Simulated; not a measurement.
```json
{"subject": "Ca3Fe, from a guessed structure to a relaxed one", "lattice_ang": [[7.0478, 0.0, 0.0], [-3.5239, 6.1036, -0.0], [0.0, -0.0, 5.318]], "atoms": [["Fe", 0.6667, 0.3333, 0.75], ["Fe", 0.3333, 0.6667, 0.25], ["Ca", 0.6441, 0.8221, 0.75], ["Ca", 0.8221, 0.1779, 0.25], ["Ca", 0.1779, 0.3559, 0.75], ["Ca", 0.3559, 0.1779, 0.25], ["Ca", 0.1779, 0.8221, 0.75], ["Ca", 0.8221, 0.6441, 0.25]], "method": "DFT, PBEsol, plane-wave PAW, files of the set soft_1, scalar-relativistic, ferromagnetic start, cell and ions relaxed at zero pressure; PAW set soft_1", "program": "unnamed code", "settings": "cutoff 420 eV, 5×5×5 k-mesh, Fermi-Dirac occupations, smearing width 0.05 eV, collinear spin, PAW set soft 1, starting moments 3 3 0 0 0 0 0 0 μB", "cost": "1 run, 53 s in all on 4 threads of Arm Neoverse V2, shared host (the runs of this entry)", "notes": "The run is spin-polarised, with a total moment of 3.69 μB a cell (absolute 7.63).", "results": {"space_group_relaxed": "P6_3/mmc", "conventional_cell": "a = 7.048, b = 7.048, c = 5.318 Å; α = 90.0°, β = 90.0°, γ = 120.0°", "volume_per_atom": "28.60 Å³ (guess 30.60)", "total_moment": "3.69 μB in the cell of 8 atoms"}}
```

[Logs are printed without paths, hosts, clocks, repeated set-up lines and the standing remarks that a program may print on its own settings, such as how far it seeks lower states.]

[Hosts, paths, dates, database ids (printed as entryN), source tags and the programs' standing remarks are cut or masked in the printed files.]
